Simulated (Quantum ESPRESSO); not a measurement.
# Strain and the band edges of KNaF2 (invented, alpha-NaFeO2 type)

Aim: how do the band edges of KNaF2 (invented, alpha-NaFeO2 type) move and split under small strains? The cell was relaxed beforehand at this level; its volume lies 4.9 % under that of the starting entry.

Method: DFT PBEsol, scalar-relativistic, plane waves, GBRV ultrasoft pseudopotentials, in Quantum ESPRESSO 7.5.

## 1. Starting point

It takes space group R-3m (No. 166, trigonal). Conventional cell: a = 3.502 Å, b = 3.502 Å, c = 17.404 Å, α = 90.00°, β = 90.00°, γ = 120.00°. Nearest to Na lie 6 F at 2.39 Å. K has 6 F at 2.59 Å nearest. F has 3 Na at 2.39 Å and 3 K at 2.59 Å nearest. Farther neighbours and most contacts between anions are not listed.

## 2. Ground state

The self-consistent density of the unstrained cell, on which its band runs build.

scf.in reads:

```
 &control
    calculation='scf',
    prefix='x',
    outdir='./tmp',
    pseudo_dir='./pseudo',
    tprnfor=.true.,
    tstress=.true.,
 /
 &system
    ibrav=0,
    nat=4,
    ntyp=3,
    ecutwfc=45.0,
    ecutrho=270.0,
    occupations='fixed',
    nbnd=18,
 /
 &electrons
    conv_thr=1.0d-12,
    mixing_beta=0.7,
    electron_maxstep=100,
 /
ATOMIC_SPECIES
 Na     22.9898  Na.upf
 K      39.0983  K.upf
 F      18.9984  F.upf
CELL_PARAMETERS angstrom
     1.750965022    1.010920127    5.801331318
    -1.750965022    1.010920127    5.801331318
     0.000000000   -2.021840254    5.801331318
ATOMIC_POSITIONS crystal
 Na     0.000000000   0.000000000   0.000000000
 K      0.500000000   0.500000000   0.500000000
 F      0.259784752   0.259784752   0.259784752
 F      0.740215248   0.740215248   0.740215248
K_POINTS automatic
 6 6 6 0 0 0
```

On the command line:

```
> OMP_NUM_THREADS=1 mpirun -n 4 pw.x -nk 4 -in scf.in > scf.out
```

Output:

```text
Program PWSCF v.7.5

     This program is part of the open-source Quantum ESPRESSO suite
     for quantum simulation of materials; please cite
         "P. Giannozzi et al., J. Phys.:Condens. Matter 21 395502 (2009);
         "P. Giannozzi et al., J. Phys.:Condens. Matter 29 465901 (2017);
         "P. Giannozzi et al., J. Chem. Phys. 152 154105 (2020);
     in publications or presentations arising from this work. More details at

     Message from routine setup:
[...]
Total force =     0.000019     Total SCF correction =     0.000000

     Computing stress (Cartesian axis) and pressure

          total   stress  (Ry/bohr**3)                   (kbar)     P=       -0.77
  -0.00000579   0.00000000  -0.00000000           -0.85        0.00       -0.00
   0.00000000  -0.00000579  -0.00000000            0.00       -0.85       -0.00
  -0.00000000   0.00000000  -0.00000410           -0.00        0.00       -0.60

     Writing all to output data dir ./tmp/x.save/ :
     XML data file, charge density, pseudopotentials, collected wavefunctions

   JOB DONE.
[key lines of the parts left out:]
!    total energy              =    -249.58215555 Ry
convergence has been achieved in  13 iterations
```

Run time: 16 s. Hardware: 4 MPI ranks of Intel Xeon Platinum 8375C at 2.90GHz (Ice Lake), shared host; peak memory 0.12 GiB.

This step gave:

```yaml
free_energy: -3395.7382 eV
energy_per_atom: -848.9346 eV
volume_per_atom: 15.40 Å³
pressure: -0.07667 GPa
gap_on_the_ground_state_mesh: 6.066 eV
```

At this level the gap is 6.07 eV on the k-mesh of the self-consistent run, which can miss the band edges.

## 3. Curvature at the band edges

Central differences along 13 directions give the curvature at each extremum. Two step lengths are used, which the caption names.

bands.in reads:

```
 &control
  verbosity = 'high'
    calculation='bands',
    prefix='x',
    outdir='./tmp',
    pseudo_dir='./pseudo',
 /
 &system
  nbnd = 26
    ibrav=0,
    nat=4,
    ntyp=3,
    ecutwfc=45.0,
    ecutrho=270.0,
    occupations='fixed',
 /
 &electrons
  diago_full_acc = .true.
  diago_thr_init = 1.0d-9
    conv_thr=1.0d-12,
    mixing_beta=0.7,
    electron_maxstep=100,
 /
ATOMIC_SPECIES
 Na     22.9898  Na.upf
 K      39.0983  K.upf
 F      18.9984  F.upf
CELL_PARAMETERS angstrom
     1.750965022    1.010920127    5.801331318
    -1.750965022    1.010920127    5.801331318
     0.000000000   -2.021840254    5.801331318
ATOMIC_POSITIONS crystal
 Na     0.000000000   0.000000000   0.000000000
 K      0.500000000   0.500000000   0.500000000
 F      0.259784752   0.259784752   0.259784752
 F      0.740215248   0.740215248   0.740215248
K_POINTS crystal
 159
   0.000000000  0.000000000  0.000000000 1
   0.002229398 -0.002229398  0.000000000 1
   0.001287143  0.001287143 -0.002574287 1
   0.007386484  0.007386484  0.007386484 1
   0.002486570 -0.000666274 -0.001820296 1
   0.000666274 -0.002486570  0.001820296 1
   0.006799456  0.003646611  0.005223033 1
  -0.003646611 -0.006799456 -0.005223033 1
      [... 151 more points cut here ...]
```

On the command line:

```
> OMP_NUM_THREADS=1 mpirun -n 4 pw.x -nk 4 -in bands.in > bands.out
```

Output:

```text
[banner, memory and clock lines left out]
Program PWSCF v.7.5

     Atomic positions and unit cell read from directory:
     ./tmp/x.save/

     Message from routine setup:
     using ibrav=0 with symmetry is DISCOURAGED, use correct ibrav instead

     G-vector sticks info

     bravais-lattice index     =            0
     lattice parameter (alat)  =      11.6096  a.u.
     unit-cell volume          =     415.7860 (a.u.)^3
     number of atoms/cell      =            4
     number of atomic types    =            3
     number of electrons       =        32.00
[...]
k = 0.0078 0.0000-0.0000 (  2113 PWs)   bands (ev):

[...]
19.9238  20.1483

          k = 0.0000 0.0078-0.0000 (  2111 PWs)   bands (ev):

[...]
19.9238  20.1483

          k = 0.0000 0.0000 0.0078 (  2111 PWs)   bands (ev):

[...]
19.9243  20.1517

     [... levels at further points cut ...]
          k =-0.1576 1.3425 0.0310 (  2115 PWs)   bands (ev):

[...]
-8.0361  -7.9819   0.3388   0.4687   0.8764   1.0827   1.1311   1.2523
    10.2687  10.4948  11.9693  12.4949  14.3169  14.4815  15.1809  16.2603
    18.1339  18.7295

     XML data file, pseudopotentials, collected wavefunctions
```

The job ended after 53 s (4 MPI ranks; peak memory 0.09 GiB).

Numbers from this step:

```
gap                             : 6.066 eV
least direct gap at the extrema : 6.066 eV
```

Principal masses from central differences at 0.008 and 0.03 1/Å; none where several bands meet, where no mass tensor could be fitted or where the gap at the point is too small for a parabola; 0.04 and 0.08 1/Å away from Γ, extrapolated to zero step, since the plane-wave count jumps with k. Band extrema:

| band | point | k1 | k2 | k3 | valleys in the zone | degeneracy | E - E_VBM (eV) | direct gap there (eV) | m1 (m_e) | m2 (m_e) | m3 (m_e) | DOS mass of one valley (m_e) | conductivity mass (m_e) | non-parabolicity (1/eV) |
| --- | --- | --- | --- | --- | --- | --- | --- | --- | --- | --- | --- | --- | --- | --- |
| conduction | Γ | 0 | 0 | 0 | 1 | 1 | 6.066 | 6.066 | 0.533 | 0.535 | 0.557 | 0.541 | 0.541 | - |
| valence | Γ | 0 | 0 | 0 | 1 | 1 | 0 | 6.066 | 1.26 | 4.84 | 4.84 | 3.09 | 2.49 | - |
| valence | (0.24,0.36,0.62) | 0.2424 | 0.358 | -0.3848 | 12 | 1 | -0.1018 | 9.089 | 2.19 | 9.06 | 15.1 | 6.69 | 4.73 | - |

The refined gap is 6.066 eV, within a few meV of the value on the ground-state mesh.

## 4. Ground state of the strained cell: uniform, +1 %

Uniform scaling of the cell gives the volume potentials and the stiffness against it.

The cell differs from the one that the last finished run ended in (a 6.144 → 6.205 Å, b 6.144 → 6.205 Å, c 6.144 → 6.205 Å).

relax.in reads:

```
 &control
    calculation='relax',
    prefix='x',
    outdir='./tmp',
    pseudo_dir='./pseudo',
    tprnfor=.true.,
    tstress=.true.,
    forc_conv_thr=1.5d-04,
    etot_conv_thr=1.0d-06,
    nstep=40,
 /
 &system
    ibrav=0,
    nat=4,
    ntyp=3,
    ecutwfc=45.0,
    ecutrho=270.0,
    occupations='fixed',
    nbnd=18,
 /
 &electrons
    conv_thr=1.0d-10,
    mixing_beta=0.7,
    electron_maxstep=100,
 /
 &ions
 /
ATOMIC_SPECIES
 Na     22.9898  Na.upf
 K      39.0983  K.upf
 F      18.9984  F.upf
CELL_PARAMETERS angstrom
     1.768474672    1.021029328    5.859344631
    -1.768474672    1.021029328    5.859344631
     0.000000000   -2.042058656    5.859344631
ATOMIC_POSITIONS crystal
 Na     0.000000000   0.000000000   0.000000000
 K      0.500000000   0.500000000   0.500000000
 F      0.259784752   0.259784752   0.259784752
 F      0.740215248   0.740215248   0.740215248
K_POINTS automatic
 6 6 6 0 0 0
```

On the command line:

```
> OMP_NUM_THREADS=1 mpirun -n 4 pw.x -nk 4 -in relax.in > relax.out
```

Output:

```text
[banner, memory and clock lines left out]
Program PWSCF v.7.5

     Message from routine setup:
     using ibrav=0 with symmetry is DISCOURAGED, use correct ibrav instead

     G-vector sticks info

     bravais-lattice index     =            0
     lattice parameter (alat)  =      11.7257  a.u.
     unit-cell volume          =     428.3847 (a.u.)^3
     number of atoms/cell      =            4
     number of atomic types    =            3
     number of electrons       =        32.00
[...]
bfgs converged in   7 scf cycles and   6 bfgs steps
     (criteria: energy <  1.0E-06 Ry, force <  1.5E-04 Ry/Bohr)

     End of BFGS Geometry Optimization

     Final energy             =    -249.5817792294 Ry

     File ./tmp/x.bfgs deleted, as requested
Begin final coordinates

ATOMIC_POSITIONS (crystal)
[...]
F                0.2594293138        0.2594293138        0.2594293138
F                0.7405706862        0.7405706862        0.7405706862
End final coordinates

     XML data file, charge density, pseudopotentials, collected wavefunctions
[key lines of the parts left out:]
!    total energy              =    -249.58177923 Ry
convergence has been achieved in   1 iterations
```

Run time: 61 s. Hardware: 4 MPI ranks; peak memory 0.18 GiB; 4.1 min of CPU time.

Step by step:

| step | energy less that of the first step (eV) | largest force (eV/Å) |
| --- | --- | --- |
| 1 | 0.0000 | 0.0323 |
| 2 | 0.0000 | 0.0287 |
| 3 | -0.0001 | 0.0250 |
| 4 | -0.0001 | 0.0194 |
| 5 | -0.0002 | 0.0109 |
| 6 | -0.0002 | 0.0000 |
| 7 | -0.0002 | 0.0000 |

From the first step to the last the energy fell by 0.000 eV, and the largest move was 0.006 Å (F3 and 1 other atom alike).

## 5. Strained cell: uniform, +1 %

The levels at the band extrema in this cell.

bands.in reads:

```
 &control
  verbosity = 'high'
    calculation='bands',
    prefix='x',
    outdir='./tmp',
    pseudo_dir='./pseudo',
 /
 &system
  nbnd = 23
    ibrav=0,
    nat=4,
    ntyp=3,
    ecutwfc=45.0,
    ecutrho=270.0,
    occupations='fixed',
 /
 &electrons
  diago_full_acc = .true.
  diago_thr_init = 1.0d-9
    conv_thr=1.0d-10,
    mixing_beta=0.7,
    electron_maxstep=100,
 /
 ATOMIC_SPECIES
 Na     22.9898  Na.upf
 K      39.0983  K.upf
 F      18.9984  F.upf
CELL_PARAMETERS angstrom
     1.768474672    1.021029328    5.859344631
    -1.768474672    1.021029328    5.859344631
     0.000000000   -2.042058656    5.859344631
ATOMIC_POSITIONS crystal
 Na     0.000000000   0.000000000   0.000000000
 K      0.500000000   0.500000000   0.500000000
 F      0.259429314   0.259429314   0.259429314
 F      0.740570686   0.740570686   0.740570686
K_POINTS crystal
 2
   0.000000000  0.000000000  0.000000000 1
   0.000000000  0.000000000  0.000000000 1
```

On the command line:

```
> OMP_NUM_THREADS=1 mpirun -n 4 pw.x -nk 4 -in bands.in > bands.out
```

Output:

```text
[banner, memory and clock lines left out]
Program PWSCF v.7.5

     Atomic positions and unit cell read from directory:
     ./tmp/x.save/

     Message from routine setup:
     using ibrav=0 with symmetry is DISCOURAGED, use correct ibrav instead

     Message from routine divide_et_impera:
     suboptimal parallelization: some nodes have no k-points

     G-vector sticks info

     bravais-lattice index     =            0
     lattice parameter (alat)  =      11.7257  a.u.
     unit-cell volume          =     428.3847 (a.u.)^3
     number of atoms/cell      =            4
[...]
ethr =  1.00E-09,  avg # of iterations = 41.0

     End of band structure calculation

          k = 0.0000 0.0000 0.0000 (  2159 PWs)   bands (ev):

   -45.9914 -24.8598 -18.3312 -18.0457 -18.0457 -17.6238 -17.3817  -8.2582
    -8.1114  -8.1114  -0.0032   0.7968   0.7968   1.0907   1.0907   1.1347
     7.0615  10.3258  11.4022  12.5109  12.5109  14.3353  14.3353

          k = 0.0000 0.0000 0.0000 (  2159 PWs)   bands (ev):

   -45.9914 -24.8598 -18.3312 -18.0457 -18.0457 -17.6238 -17.3817  -8.2582
    -8.1114  -8.1114  -0.0032   0.7968   0.7968   1.0907   1.0907   1.1347
     7.0615  10.3258  11.4022  12.5109  12.5109  14.3353  14.3353

     XML data file, pseudopotentials, collected wavefunctions
```

Wall time 3.1 s (4 MPI ranks); peak memory 0.18 GiB.

From the highest filled level of the list; bands 1 to 16 are filled. Levels at the listed points:

| k1 | k2 | k3 | band 14 (eV) | band 15 (eV) | band 16 (eV) | band 17 (eV) | band 18 (eV) | band 19 (eV) |
| --- | --- | --- | --- | --- | --- | --- | --- | --- |
| 0 | 0 | 0 | -0.044 | -0.044 | 0 | 5.927 | 9.191 | 10.27 |
| 0 | 0 | 0 | -0.044 | -0.044 | 0 | 5.927 | 9.191 | 10.27 |

## 6. Ground state of the strained cell: uniform, -1 %

The same strain reversed: the difference of the two runs gives the linear term.

The cell differs from the one that the last finished run ended in (a 6.205 → 6.082 Å, b 6.205 → 6.082 Å, c 6.205 → 6.082 Å).

Changes to relax.in since step 4:

```diff
@@ -32,5 +32,5 @@
 CELL_PARAMETERS angstrom
-     1.768474672    1.021029328    5.859344631
-    -1.768474672    1.021029328    5.859344631
-     0.000000000   -2.042058656    5.859344631
+     1.733455372    1.000810926    5.743318005
+    -1.733455372    1.000810926    5.743318005
+     0.000000000   -2.001621851    5.743318005
 ATOMIC_POSITIONS crystal
```

On the command line:

```
> OMP_NUM_THREADS=1 mpirun -n 4 pw.x -nk 4 -in relax.in > relax.out
```

Output:

```text
[banner, memory and clock lines left out]
Program PWSCF v.7.5

     Message from routine setup:
     using ibrav=0 with symmetry is DISCOURAGED, use correct ibrav instead

     G-vector sticks info

     bravais-lattice index     =            0
     lattice parameter (alat)  =      11.4935  a.u.
     unit-cell volume          =     403.4367 (a.u.)^3
     number of atoms/cell      =            4
     number of atomic types    =            3
     number of electrons       =        32.00
[...]
bfgs converged in   6 scf cycles and   5 bfgs steps
     (criteria: energy <  1.0E-06 Ry, force <  1.5E-04 Ry/Bohr)

     End of BFGS Geometry Optimization

     Final energy             =    -249.5815311870 Ry

     File ./tmp/x.bfgs deleted, as requested
Begin final coordinates

ATOMIC_POSITIONS (crystal)
[...]
F                0.2601315511        0.2601315511        0.2601315511
F                0.7398684489        0.7398684489        0.7398684489
End final coordinates

     XML data file, charge density, pseudopotentials, collected wavefunctions
[key lines of the parts left out:]
!    total energy              =    -249.58153119 Ry
convergence has been achieved in   7 iterations
```

The job ended after 48 s (4 MPI ranks; peak memory 0.18 GiB).

The steps of the relaxation:

| step | energy less that of the first step (eV) | largest force (eV/Å) |
| --- | --- | --- |
| 1 | 0.0000 | 0.0357 |
| 2 | 0.0000 | 0.0312 |
| 3 | -0.0001 | 0.0264 |
| 4 | -0.0002 | 0.0192 |
| 5 | -0.0002 | 0.0084 |
| 6 | -0.0002 | 0.0000 |

Final coordinates:

```cif
data_structure
_symmetry_space_group_name_H-M 'P 1'
_symmetry_Int_Tables_number 1
_cell_length_a 6.0821
_cell_length_b 6.0821
_cell_length_c 6.0821
_cell_angle_alpha 33.119
_cell_angle_beta 33.119
_cell_angle_gamma 33.119
_cell_volume 59.78
loop_
_atom_site_label
_atom_site_type_symbol
_atom_site_fract_x
_atom_site_fract_y
_atom_site_fract_z
_atom_site_occupancy
Na1 Na 0.00000 0.00000 0.00000 1
K2 K 0.50000 0.50000 0.50000 1
F3 F 0.26013 0.26013 0.26013 1
F4 F 0.73987 0.73987 0.73987 1
```

From the first step to the last the energy fell by 0.000 eV, and the largest move was 0.006 Å (F4 and 1 other atom alike).

## 7. Strained cell: uniform, -1 %

Changes to bands.in since step 5:

```diff
@@ -28,5 +28,5 @@
 CELL_PARAMETERS angstrom
-     1.768474672    1.021029328    5.859344631
-    -1.768474672    1.021029328    5.859344631
-     0.000000000   -2.042058656    5.859344631
+     1.733455372    1.000810926    5.743318005
+    -1.733455372    1.000810926    5.743318005
+     0.000000000   -2.001621851    5.743318005
 ATOMIC_POSITIONS crystal
@@ -34,4 +34,4 @@
  K      0.500000000   0.500000000   0.500000000
- F      0.259429314   0.259429314   0.259429314
- F      0.740570686   0.740570686   0.740570686
+ F      0.260131551   0.260131551   0.260131551
+ F      0.739868449   0.739868449   0.739868449
 K_POINTS crystal
```

On the command line:

```
> OMP_NUM_THREADS=1 mpirun -n 4 pw.x -nk 4 -in bands.in > bands.out
```

Output:

```text
[banner, memory and clock lines left out]
Program PWSCF v.7.5

     Atomic positions and unit cell read from directory:
     ./tmp/x.save/

     Message from routine setup:
     using ibrav=0 with symmetry is DISCOURAGED, use correct ibrav instead

     Message from routine divide_et_impera:
     suboptimal parallelization: some nodes have no k-points

     G-vector sticks info

     bravais-lattice index     =            0
     lattice parameter (alat)  =      11.4935  a.u.
     unit-cell volume          =     403.4367 (a.u.)^3
     number of atoms/cell      =            4
[...]
ethr =  1.00E-09,  avg # of iterations = 41.0

     End of band structure calculation

          k = 0.0000 0.0000 0.0000 (  2021 PWs)   bands (ev):

   -45.3225 -24.3207 -17.8201 -17.3760 -17.3760 -17.2444 -16.8542  -7.6890
    -7.5098  -7.5098   0.3456   1.1959   1.1959   1.5314   1.5314   1.5906
     7.8030  10.9418  12.2265  13.1014  13.1014  15.0274  15.0274

          k = 0.0000 0.0000 0.0000 (  2021 PWs)   bands (ev):

   -45.3225 -24.3207 -17.8201 -17.3760 -17.3760 -17.2444 -16.8542  -7.6890
    -7.5098  -7.5098   0.3456   1.1959   1.1959   1.5314   1.5314   1.5906
     7.8030  10.9418  12.2265  13.1014  13.1014  15.0274  15.0274

     XML data file, pseudopotentials, collected wavefunctions
```

It took 3 s on 4 MPI ranks; peak memory 0.18 GiB; 11 s of CPU time.

From the highest filled level of the list; bands 1 to 16 are filled. Levels at the listed points:

| k1 | k2 | k3 | band 14 (eV) | band 15 (eV) | band 16 (eV) | band 17 (eV) | band 18 (eV) | band 19 (eV) |
| --- | --- | --- | --- | --- | --- | --- | --- | --- |
| 0 | 0 | 0 | -0.0592 | -0.0592 | 0 | 6.213 | 9.351 | 10.64 |
| 0 | 0 | 0 | -0.0592 | -0.0592 | 0 | 6.213 | 9.351 | 10.64 |

## 8. Ground state of the strained cell: along x, +1 %

A stretch along x gives the potentials and stresses for that axis.

The cell differs from the one that the last finished run ended in (a 6.082 → 6.149 Å, b 6.082 → 6.149 Å, c 6.082 → 6.144 Å, γ 33.1 → 33.4°).

Changes to relax.in since step 6:

```diff
@@ -32,5 +32,5 @@
 CELL_PARAMETERS angstrom
-     1.733455372    1.000810926    5.743318005
-    -1.733455372    1.000810926    5.743318005
-     0.000000000   -2.001621851    5.743318005
+     1.768474672    1.010920127    5.801331318
+    -1.768474672    1.010920127    5.801331318
+     0.000000000   -2.021840254    5.801331318
 ATOMIC_POSITIONS crystal
```

On the command line:

```
> OMP_NUM_THREADS=1 mpirun -n 4 pw.x -nk 4 -in relax.in > relax.out
```

Output:

```text
[banner, memory and clock lines left out]
Program PWSCF v.7.5

     Message from routine setup:
     using ibrav=0 with symmetry is DISCOURAGED, use correct ibrav instead

     G-vector sticks info

     bravais-lattice index     =            0
     lattice parameter (alat)  =      11.6191  a.u.
     unit-cell volume          =     419.9438 (a.u.)^3
     number of atoms/cell      =            4
     number of atomic types    =            3
     number of electrons       =        32.00
[...]
bfgs converged in   7 scf cycles and   6 bfgs steps
     (criteria: energy <  1.0E-06 Ry, force <  1.5E-04 Ry/Bohr)

     End of BFGS Geometry Optimization

     Final energy             =    -249.5820983613 Ry

     File ./tmp/x.bfgs deleted, as requested
Begin final coordinates

ATOMIC_POSITIONS (crystal)
[...]
F                0.2590196193        0.2590196193        0.2608953962
F                0.7409803807        0.7409803807        0.7391046038
End final coordinates

     XML data file, charge density, pseudopotentials, collected wavefunctions
[key lines of the parts left out:]
!    total energy              =    -249.58209836 Ry
convergence has been achieved in   7 iterations
```

The job ended after 1.7 min (4 MPI ranks; peak memory 0.18 GiB).

Hardly anything moved in the relaxation; the energy changed by under 0.2 meV an atom.

[end of part 1 of 2]

[Launcher and loader lines and one remark on files are left out of these logs.]

[Logs are printed without paths, hosts, clocks, repeated set-up lines and the standing remarks that a program may print on its own settings, such as how far it seeks lower states.]

[Hosts, paths, dates, database ids (printed as entryN), source tags and the programs' standing remarks are cut or masked in the printed files.]
